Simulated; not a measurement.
# SrMgNCl (built on the sites of a database entry of Sr2NCl): phonon inputs changed

Which inputs matter for the phonons of SrMgNCl (built on the sites of a database entry of Sr2NCl), and which break the run?

Method: DFT PBE, scalar-relativistic, plane waves, norm-conserving pseudopotentials.

The structure was built from a prototype and need not be the compound's stable phase.

### 1. The structure

The structure is trigonal, space group R3m (No. 160). Conventional cell: a = 3.612 Å, b = 3.612 Å, c = 19.819 Å, α = 90.00°, β = 90.00°, γ = 120.00°. Nearest to Mg lie 3 N at 2.28 Å and 3 Cl at 2.91 Å. Sr has 3 N at 2.53 Å and 3 Cl at 3.04 Å nearest. Nearest to N lie 3 Mg at 2.28 Å and 3 Sr at 2.53 Å. Cl has 3 Mg at 2.91 Å and 3 Sr at 3.04 Å nearest. Farther neighbours and most contacts between anions are not listed.

### 2. Modes at Γ

The cell comes from relaxations at this level that are not shown. The zone centre is the only wavevector solved here; it holds the modes that light can see, as far as symmetry allows. The response to a homogeneous field gives the Born charges and the dielectric tensor, and its change with displacement the Raman tensors.

input.yaml

```yaml
crystal:
  lattice:
    - [1.8059668996, 1.0426737479, 6.6063275742]
    - [-1.8059668996, 1.0426737479, 6.6063275742]
    - [0.0, -2.0853526791, 6.6063267561]
  atoms:
    - { symbol: Mg, position: [0.2239605845, 0.2239605845, 0.2239605845] }
    - { symbol: Sr, position: [0.7717815911, 0.7717815911, 0.7717815911] }
    - { symbol: "N", position: [0.5110774554, 0.5110774554, 0.5110774554] }
    - { symbol: Cl, position: [-0.0068196309, -0.0068196309, -0.0068196309] }
kpoints:
  mp_grid: { grid: [9, 9, 9] }
hamiltonian:
  xc: pbe
  pseudopotentials: { kind: nc }
scf:
  occupations: { method: fixed }
output:
  eigenvalues: true
phonons:
  method: dfpt
  dielectric: true
  rigid_motions: translations
  raman: true
```

Run with:

```
$ dft run input.yaml --threads 8 --pin off --max-ram 14336MiB --backend cpu --events-out ev --progress --plain --runs-dir out
```

Numbers of over 12 decimals in the logs are rounded to 6 here.

Output:

```text
Engine: dft, x86_64-unknown-linux-gnu
Pseudopotentials: kind: nc
Pseudopotential: Mg, nc, valence charge 10, recommended cutoff 1142.878222 eV (normal), Mg.nc.paw
Pseudopotential: Sr, nc, valence charge 10, recommended cutoff 925.187132 eV (normal), Sr.nc.paw (PseudoDojo's, or run here from an input of PseudoDojo's: the run reads no file of this project's for it)
Pseudopotential: N, nc, valence charge 5, recommended cutoff 1240 eV (normal), N.nc.paw
Pseudopotential: Cl, nc, valence charge 7, recommended cutoff 789.130201 eV (normal), Cl.nc.paw (PseudoDojo's, or run here from an input of PseudoDojo's: the run reads no file of this project's for it)
Functional definition: PBE
  parameter kappa = 0.804
  parameter beta = 0.066725
  exchange = pbe_x(kappa = kappa, mu = beta*pi^2/3)
  correlation = pbe_c(beta = beta)
Crystal: 4 atoms, lattice volume = 74.640 Å³
Basis set: ecut = 1240 eV, 7435 PW (Γ), exchange–correlation on 160×160×160 points (8 copies of the dense FFT grid, shifted against one another)
Bands: 20, of which v1, the nominal top of the filled ones, is band 16 counted from 1 (15 counted from 0)
Symmetry: 6 space group operations
k-points: 205 of 729 (irreducible under 2 space group operations, time reversal used)
Non-local potential: Mg, projectors of the file, l = 0: 2, l = 1: 2
Non-local potential: Sr, projectors of the file, l = 0: 2, l = 1: 2, l = 2: 2
Non-local potential: N, projectors of the file, l = 0: 2, l = 1: 2
Non-local potential: Cl, projectors of the file, l = 0: 2, l = 1: 2, l = 2: 2
Initial density: superposition of atomic densities (chi_scale 0.1, normalization cell, long waves kept (reshape's long-wave potential 0.16 eV rms))
Initial wavefunctions: pseudopotential atomic-orbital guess
Functional: x = pbe(κ = 0.804, μ = 0.219515), c = pbe(β = 0.066725)
SCF iter   1: F=—  HF=-3299.339054 eV  |F-HF|=—  |Δ(HF+E_count)|=         —  Δρ=1.08e-1  dr2=3.57e1  ethr=3.10e-3  ⟨swp⟩=6.1  Hψ=20557  notcnv=0  defer=307
preconditioner: auto → none  [insulator: Δε(μ)=0.000 eV  Ē_g=8.177 eV  n_scr=16 (ndim 8)  ℏωp=17.2 eV  f_vac=0.000  ε∞_Penn≈5.4]
SCF iter   2: F=—  HF=-3302.275100 eV  |F-HF|=—  |Δ(HF+E_count)|=    2.94e0  Δρ=1.75e-1  dr2=6.86e1  ethr=3.10e-3  ⟨swp⟩=6.9  Hψ=21012  notcnv=0  defer=402
SCF iter   3: F=—  HF=-3293.971116 eV  |F-HF|=—  |Δ(HF+E_count)|=    8.30e0  Δρ=4.02e-2  dr2=2.37e0  ethr=3.10e-3  ⟨swp⟩=5.2  Hψ=13649  notcnv=0  defer=332
SCF iter   4: F=—  HF=-3293.482363 eV  |F-HF|=—  |Δ(HF+E_count)|=   4.89e-1  Δρ=2.49e-2  dr2=6.97e-1  ethr=3.10e-3  ⟨swp⟩=3.1  Hψ=8130  notcnv=0  defer=332
SCF iter   5: F=—  HF=-3293.484948 eV  |F-HF|=—  |Δ(HF+E_count)|=   2.59e-3  Δρ=1.29e-2  dr2=3.90e-1  ethr=2.18e-3  ⟨swp⟩=3.0  Hψ=8378  notcnv=0  defer=383
SCF iter   6: F=—  HF=-3293.420324 eV  |F-HF|=—  |Δ(HF+E_count)|=   6.46e-2  Δρ=8.63e-3  dr2=1.83e-1  ethr=1.22e-3  ⟨swp⟩=3.0  Hψ=6745  notcnv=0  defer=406
SCF iter   7: F=—  HF=-3293.366834 eV  |F-HF|=—  |Δ(HF+E_count)|=   5.35e-2  Δρ=4.43e-3  dr2=3.31e-2  ethr=5.72e-4  ⟨swp⟩=3.3  Hψ=6235  notcnv=0  defer=410
SCF iter   8: F=—  HF=-3293.358420 eV  |F-HF|=—  |Δ(HF+E_count)|=   8.41e-3  Δρ=1.80e-3  dr2=4.66e-3  ethr=1.03e-4  ⟨swp⟩=3.1  Hψ=7229  notcnv=0  defer=410
SCF iter   9: F=—  HF=-3293.357404 eV  |F-HF|=—  |Δ(HF+E_count)|=   1.02e-3  Δρ=8.47e-4  dr2=1.03e-3  ethr=1.46e-5  ⟨swp⟩=3.2  Hψ=6123  notcnv=0  defer=410
SCF iter  10: F=—  HF=-3293.357227 eV  |F-HF|=—  |Δ(HF+E_count)|=   1.77e-4  Δρ=2.18e-4  dr2=1.04e-4  ethr=3.21e-6  ⟨swp⟩=2.8  Hψ=6235  notcnv=0  defer=410
SCF iter  11: F=—  HF=-3293.357202 eV  |F-HF|=—  |Δ(HF+E_count)|=   2.46e-5  Δρ=1.48e-4  dr2=2.09e-5  ethr=3.26e-7  ⟨swp⟩=2.3  Hψ=6347  notcnv=0  defer=410
SCF iter  12: F=—  HF=-3293.357201 eV  |F-HF|=—  |Δ(HF+E_count)|=   1.32e-6  Δρ=2.12e-5  dr2=2.61e-7  ethr=6.52e-8  ⟨swp⟩=2.0  Hψ=5457  notcnv=0  defer=391
SCF iter  13: F=—  HF=-3293.357255 eV  |F-HF|=—  |Δ(HF+E_count)|=   5.41e-5  Δρ=5.55e-6  dr2=1.81e-8  ethr=8.17e-10  ⟨swp⟩=2.2  Hψ=6422  notcnv=0  defer=268
SCF iter  14: F=—  HF=-3293.357255 eV  |F-HF|=—  |Δ(HF+E_count)|=   1.07e-8  Δρ=1.19e-6  dr2=2.10e-9  ethr=5.66e-11  ⟨swp⟩=2.3  Hψ=6701  notcnv=0  defer=268
SCF iter  15: F=—  HF=-3293.357255 eV  |F-HF|=—  |Δ(HF+E_count)|=  2.88e-10  Δρ=4.35e-7  dr2=1.96e-10  ethr=6.55e-12  ⟨swp⟩=2.1  Hψ=6081  notcnv=0  defer=268
SCF iter  16: F=-3293.357255 eV  HF=-3293.357255 eV  |F-HF|=1.00e-11  |Δ(HF+E_count)|=  2.73e-11  Δρ=1.53e-7  dr2=8.31e-12  ethr=1.00e-12  ⟨swp⟩=13.2  Hψ=34528  notcnv=0
SCF 1 converged in 16 iterations: F = -3293.357255 eV  dr2 = 8.31e-12
NSCF: frozen V_eff on 10 k-points
DFPT response loops at Γ: preconditioner auto → Resta (q_TF=auto, 2.369 Å⁻¹)  ε∞=5.3 (no band partly filled); β = 1.00, the filter's whole step (`scf.mixing.beta` (0.50) is not read by the response loops at its default; to damp them type it under 1.00, their step now; it binds the ground state too); Broyden in place of MSR1
── the response to a field inside a basis, on 10×10×10 k-points: an SCF that follows is theirs, and a resumed run solves both again ──
Bands: 17, of which v1, the nominal top of the filled ones, is band 16 counted from 1 (15 counted from 0)
k-points: 110
Initial density: handed on by an earlier stage of this run
Initial wavefunctions: pseudopotential atomic-orbital guess (no wavefunctions were taken with the density)
Eigensolver: Dense (110 Hₖ)
SCF iter   1: F=—  HF=-3293.354851 eV  |F-HF|=—  |Δ(HF+E_count)|=         —  Δρ=1.15e-4  dr2=2.25e-6  ethr=1.00e-1
preconditioner: auto → none  [insulator: Δε(μ)=2.154 eV  Ē_g=11.441 eV  n_scr=16 (ndim 8)  ℏωp=20.2 eV  f_vac=0.000  ε∞_Penn≈4.1]
SCF iter   2: F=—  HF=-3293.354853 eV  |F-HF|=—  |Δ(HF+E_count)|=   2.07e-6  Δρ=6.04e-5  dr2=6.52e-7  ethr=7.04e-9
SCF iter   3: F=—  HF=-3293.354854 eV  |F-HF|=—  |Δ(HF+E_count)|=   6.05e-7  Δρ=3.36e-5  dr2=4.53e-7  ethr=2.04e-9
SCF iter   4: F=—  HF=-3293.354854 eV  |F-HF|=—  |Δ(HF+E_count)|=   1.24e-7  Δρ=1.17e-5  dr2=5.78e-8  ethr=1.42e-9
SCF iter   5: F=—  HF=-3293.354854 eV  |F-HF|=—  |Δ(HF+E_count)|=   1.71e-8  Δρ=2.82e-6  dr2=1.99e-9  ethr=1.81e-10
SCF iter   6: F=—  HF=-3293.354854 eV  |F-HF|=—  |Δ(HF+E_count)|=   2.19e-9  Δρ=6.81e-7  dr2=1.03e-10  ethr=6.22e-12
SCF iter   7: F=-3293.354854 eV  HF=-3293.354854 eV  |F-HF|=1.32e-11  |Δ(HF+E_count)|=  1.53e-10  Δρ=1.79e-7  dr2=8.56e-12  ethr=1.00e-12
SCF 1 converged in 7 iterations: F = -3293.354854 eV  dr2 = 8.56e-12
DFPT response loops at Γ: mixed as the last ones told, above
DFPT response loops at Γ: mixed as the last ones told, above
SCF converged after 16 iterations
Free energy (F): -3293.357255 eV
Harris-Foulkes:  -3293.357255 eV  (|F-HF|=1.00e-11)
Internal energy: -3293.357255 eV  (E = F + TS)
E sigma→0 (E₀):  -3293.357255 eV
Fermi energy:    7.153186 eV
--- Per-component energies (eV) ---
  E_band       = -409.594998
  E_kinetic    = 1523.588957
  E_local      = -2736.251965  (includes V_loc(G=0)·N_el)
  E_nonlocal   = -329.794398
  E_hartree    = 892.828605
  E_xc         = -664.578158
  E_vxc        = -652.794782  (∫ρ·V_xc dr)
  E_ewald      = -1979.150296
  E_smearing   = -0.000000  (= −TS)
  E_closure    = 0.000000  (closes the sum)
  Σ components = -3293.357255   (vs F -3293.357255, Δ=0.00e0)
--- Band table (eV; the first three rows and the last of 205) ---
  k-point 0: bands = [... 12 lower, 4.5269, 6.4295, 7.1532, 7.1532, 9.2758, 11.8172, 12.8033, 12.8033]
  k-point 1: bands = [... 12 lower, 4.4632, 6.3515, 6.8142, 7.1276, 9.8529, 11.7566, 12.4678, 12.9952]
  k-point 2: bands = [... 12 lower, 4.3058, 5.9161, 6.6342, 7.0620, 10.7032, 11.2595, 12.5458, 13.5550]
  k-point 204: bands = [... 12 lower, 4.4801, 5.8269, 6.8452, 7.0876, 10.9728, 11.6972, 12.0567, 12.4075]
--- Phonons (Γ-DFPT): 8 representative perturbations + reference, on 205 of 729 k-points (Σ response iterations 30) ---
  k mesh reduced under 2 symmetry operations, with k and −k counted as one. Each operation leaves every solved perturbation unchanged. A smaller set is not considered because the run solves the response to a homogeneous field
  ASR residual: 1.152e-2 → 0.000e0 eV/Å²; symmetrization residual: 1.597e-4 eV/Å²
  ASR residual per site (eV/Å²): 1.15e-2 2.33e-4 9.32e-5 5.53e-5
  Γ frequencies (cm⁻¹): 0.00 0.00 0.00 94.24 94.24 157.29 162.67 162.67 310.25 338.51 338.51 423.84
  ε∞ (high-frequency dielectric tensor):
        4.952949     0.000000    -0.000000
        0.000000     4.952949     0.000000
       -0.000000     0.000000     4.684160
  ε⁰ (static dielectric tensor: ions relaxed, cell fixed):
       16.219173     0.000000    -0.000000
        0.000000    16.219173     0.000001
       -0.000000     0.000001    13.393987
  ε⁰ − ε∞ (ionic part):
       11.266223     0.000000    -0.000000
        0.000000    11.266223     0.000001
       -0.000000     0.000001     8.709826
  softest optical mode at Γ: 94.24 cm⁻¹; the repairs (sum rule, projections) moved no ω² at Γ by more than (12.89 cm⁻¹)²
  Born effective charges Z* (e; rows j = field, columns β = displacement):
    site 0:
         2.08203    0.00000   -0.00000
         0.00000    2.08203    0.00000
        -0.00000    0.00000    1.99932
    site 1:
         2.25269    0.00000   -0.00000
         0.00000    2.25269    0.00000
        -0.00000    0.00000    2.15572
    site 2:
        -3.07570    0.00000    0.00000
         0.00000   -3.07570   -0.00000
         0.00000   -0.00000   -2.10624
    site 3:
        -1.25902    0.00000    0.00000
         0.00000   -1.25902    0.00000
        -0.00000    0.00000   -2.04880
  Z* charge neutrality: 9.968e-3 e pre-enforcement
  solved inside a basis spanned on kpoints, on 10×10×10 k-points transformed towards the longest dipole: ε∞ is read to err by 1.9e-2, Z* by 2.4e-2 e (field_mesh: kpoints solves on kpoints); Z* is corrected for what the basis lacks
  Raman tensors (in the event stream and the table raman_tensors.tsv): an entry may err by 1.2e0 Å², one of the second-order susceptibility by 3.2e0 pm/V (basis, points and sum rule); their sum over the sites missed zero by 7.339e-4 Å² ahead of its enforcement
  optical modes at Γ without the LO–TO term, one row a degenerate level:
      ω (cm⁻¹)  modes    IR ((D/Å)²/amu)  static Raman (Å⁴/amu)  depolarisation
         94.24      2             3.8680                 2.9562           0.750
        157.29      1             6.3369                 2.4637           0.665
        162.67      2             0.0570                 0.7570           0.750
        310.25      1             0.0228               177.6879           0.008
        338.51      2            40.2028                45.3936           0.750
        423.84      1             8.6970                14.9886           0.063
  optical modes at Γ + LO–TO along q̂ = [1.0000, 0.0000, 0.0000]:
      ω (cm⁻¹)  modes    IR ((D/Å)²/amu)  static Raman (Å⁴/amu)  depolarisation
         94.24      1             1.9340                 1.4781           0.750
        118.45      1             0.4001                 1.1912           0.750
        157.29      1             6.3369                 2.4637           0.665
        162.67      1             0.0285                 0.3785           0.750
        162.97      1             0.0100                 0.1119           0.750
        310.25      1             0.0228               177.6879           0.008
        338.51      1            20.1014                22.6968           0.750
        423.84      1             8.6970                14.9886           0.063
        486.45      1            21.6538                37.1407           0.750
  optical modes at Γ + LO–TO along q̂ = [0.0000, 1.0000, 0.0000]:
      ω (cm⁻¹)  modes    IR ((D/Å)²/amu)  static Raman (Å⁴/amu)  depolarisation
         94.24      1             1.9340                 1.4781           0.750
        118.45      1             0.4001                 1.1912           0.750
        157.29      1             6.3369                 2.4637           0.665
        162.67      1             0.0285                 0.3785           0.750
        162.97      1             0.0100                 0.1119           0.750
        310.25      1             0.0228               177.6879           0.008
        338.51      1            20.1014                22.6968           0.750
        423.84      1             8.6970                14.9886           0.063
        486.45      1            21.6538                37.1407           0.750
  optical modes at Γ + LO–TO along q̂ = [0.0000, 0.0000, 1.0000]:
      ω (cm⁻¹)  modes    IR ((D/Å)²/amu)  static Raman (Å⁴/amu)  depolarisation
         94.24      2             3.8680                 2.9562           0.750
        162.67      2             0.0570                 0.7570           0.750
        228.00      1             2.9591                 4.3601           0.742
        310.45      1             0.0189               179.4919           0.010
        338.51      1            20.1014                22.6968           0.750
        338.51      1            20.1014                22.6968           0.750
        494.08      1            12.0786                49.1224           0.262
```

Elapsed: 8.7 min, on 8 threads of Intel Xeon Platinum 8488C (Sapphire Rapids), shared host; peak memory 6.3 GiB; 65 min of CPU time.

The column dr2 measures how far the density is from self-consistency, as an energy; F and HF (Harris–Foulkes) agree once it is small.

Numbers from this step:

| Quantity | Value |
| --- | --- |
| gap on the k-mesh | 2.123 eV |
| volume per atom | 18.66 Å³ |
| sum-rule residual before enforcement | 0.01152 eV/Å² |
| miss of the charge sum rule | 0.009968 e |
| estimated error of the dielectric tensor | 0.01928 |
| estimated error of the Born charges | 0.02407 e |
| point group | 3m |
| highest optical mode at the zone centre (no LO-TO term) | 423.8 cm⁻¹ |
| lowest optical zone-centre mode | 94.24 cm⁻¹ |
| mean high-frequency dielectric constant | 4.863 |
| largest Born charge (third of the trace) | -2.753 e |
| mean static dielectric constant | 15.28 |
| top of the zone-centre spectrum with the field | 494.1 cm⁻¹ |

Without the LO-TO term. Patterns of degenerate modes are one choice out of their space. Modes at Γ, with each element's share of the kinetic energy:

| mode | frequency (cm⁻¹) | symmetry | Mg % | Sr % | N % | Cl % |
| --- | --- | --- | --- | --- | --- | --- |
| 1 | 0.0 | acoustic | 15 | 54 | 9 | 22 |
| 2 | 0.0 | acoustic | 15 | 54 | 9 | 22 |
| 3 | 0.0 | acoustic | 15 | 54 | 9 | 22 |
| 4 | 94.2 | E | 8 | 13 | 2 | 77 |
| 5 | 94.2 | E | 8 | 13 | 2 | 77 |
| 6 | 157.3 | A1 | 7 | 18 | 0 | 75 |
| 7 | 162.7 | E | 66 | 30 | 4 | 0 |
| 8 | 162.7 | E | 66 | 30 | 4 | 0 |
| 9 | 310.2 | A1 | 62 | 27 | 10 | 0 |
| 10 | 338.5 | E | 11 | 3 | 86 | 0 |
| 11 | 338.5 | E | 11 | 3 | 86 | 0 |
| 12 | 423.8 | A1 | 16 | 0 | 81 | 3 |

Displacements in mode 5 (94.2 cm⁻¹), the largest set to 1:
```
Mg1  0.00 -0.38  0.00
Sr2  0.00 -0.26  0.00
N3   0.00 -0.22  0.00
Cl4  0.00  1.00  0.00
```

Displacements in mode 12 (423.8 cm⁻¹), the largest set to 1:
```
Mg1  0.00  0.00 -0.34
Sr2  0.00  0.00 -0.02
N3   0.00  0.00  1.00
Cl4  0.00  0.00 -0.13
```

Before it was imposed, the acoustic sum rule was missed by 0.012 eV/Å² and the charge sum rule by 0.0100 e. Small misses are needed for a sound result but don't prove that mesh and cutoff are converged. The lowest optical mode is real, 94.2 cm⁻¹.

### 3. Test: finite displacements in a 5×5×5 supercell

The change under test: finite displacements in a 5×5×5 supercell. Against the base run the input also has no field response, no Raman tensors and a cap on SCF iterations.

input.yaml, the sections that differ from step 2:

```yaml
scf:
  occupations: { method: fixed }
  max_iter: 70
phonons:
  method: fd
  supercell: [5, 5, 5]
  temperatures: { t_max: 1000, t_step: 50 }
  qpath:
    path:
      - [[0.0, 0.0, 0.0], [-0.5, -0.5, -0.5], [-0.5, -0.1832735, -0.8167265]]
      - [[-0.1832735, 0.1832735, -0.5], [0.0, 0.0, -0.5], [0.0, 0.0, 0.0], [0.0, 0.34163675, -0.34163675]]
      - [[-0.34163675, 0.0, -0.65836325], [-0.5, 0.0, -0.5], [0.0, 0.0, 0.0]]
    npoints: 10
# crystal, kpoints, hamiltonian, output: as in step 2
```

Output:

```text
Error: 3 input errors — fix all and re-run
  1. invalid value for `phonons.supercell`: axis 0: the count 5 must divide kpoints.mp_grid.grid dimension 9 — the displaced supercells solve the k-mesh folded onto them, whose points must be the deck's own; the next dimension that the batch's repeats divide is 10
  2. invalid value for `phonons.supercell`: axis 1: the count 5 must divide kpoints.mp_grid.grid dimension 9 — the displaced supercells solve the k-mesh folded onto them, whose points must be the deck's own; the next dimension that the batch's repeats divide is 10
  3. invalid value for `phonons.supercell`: axis 2: the count 5 must divide kpoints.mp_grid.grid dimension 9 — the displaced supercells solve the k-mesh folded onto them, whose points must be the deck's own; the next dimension that the batch's repeats divide is 10
```

Elapsed: 0.02 s, on 8 threads; peak memory 0.045 GiB.

The input was rejected at the start.

The program's message: “Error: 3 input errors — fix all and re-run
  1. invalid value for `phonons.supercell`: axis 0: the count 5 must divide kpoints.mp_grid.grid dimension 9 — the displaced supercells solve the k-mesh fold …”

The fault put into the input: a supercell that doesn't divide the k mesh.

### 4. Outcome

```json
{
 "highest optical mode at the zone centre (no LO-TO term), base": "424 cm⁻¹",
 "lowest optical zone-centre mode, base": "94.2 cm⁻¹"
}
```

What this shows: With finite displacements in a 5×5×5 supercell the run was refused at the start: a supercell that doesn't divide the k mesh. The starting cell was built on a prototype and not taken from a measurement, so the phase need not exist. These are harmonic frequencies at zero temperature: anharmonic shifts, linewidths and thermal expansion are left out.

[Logs are printed without paths, hosts, clocks, repeated set-up lines and the standing remarks that a program may print on its own settings, such as how far it seeks lower states.]

[Hosts, paths, dates, database ids (printed as entryN), source tags and the programs' standing remarks are cut or masked in the printed files.]
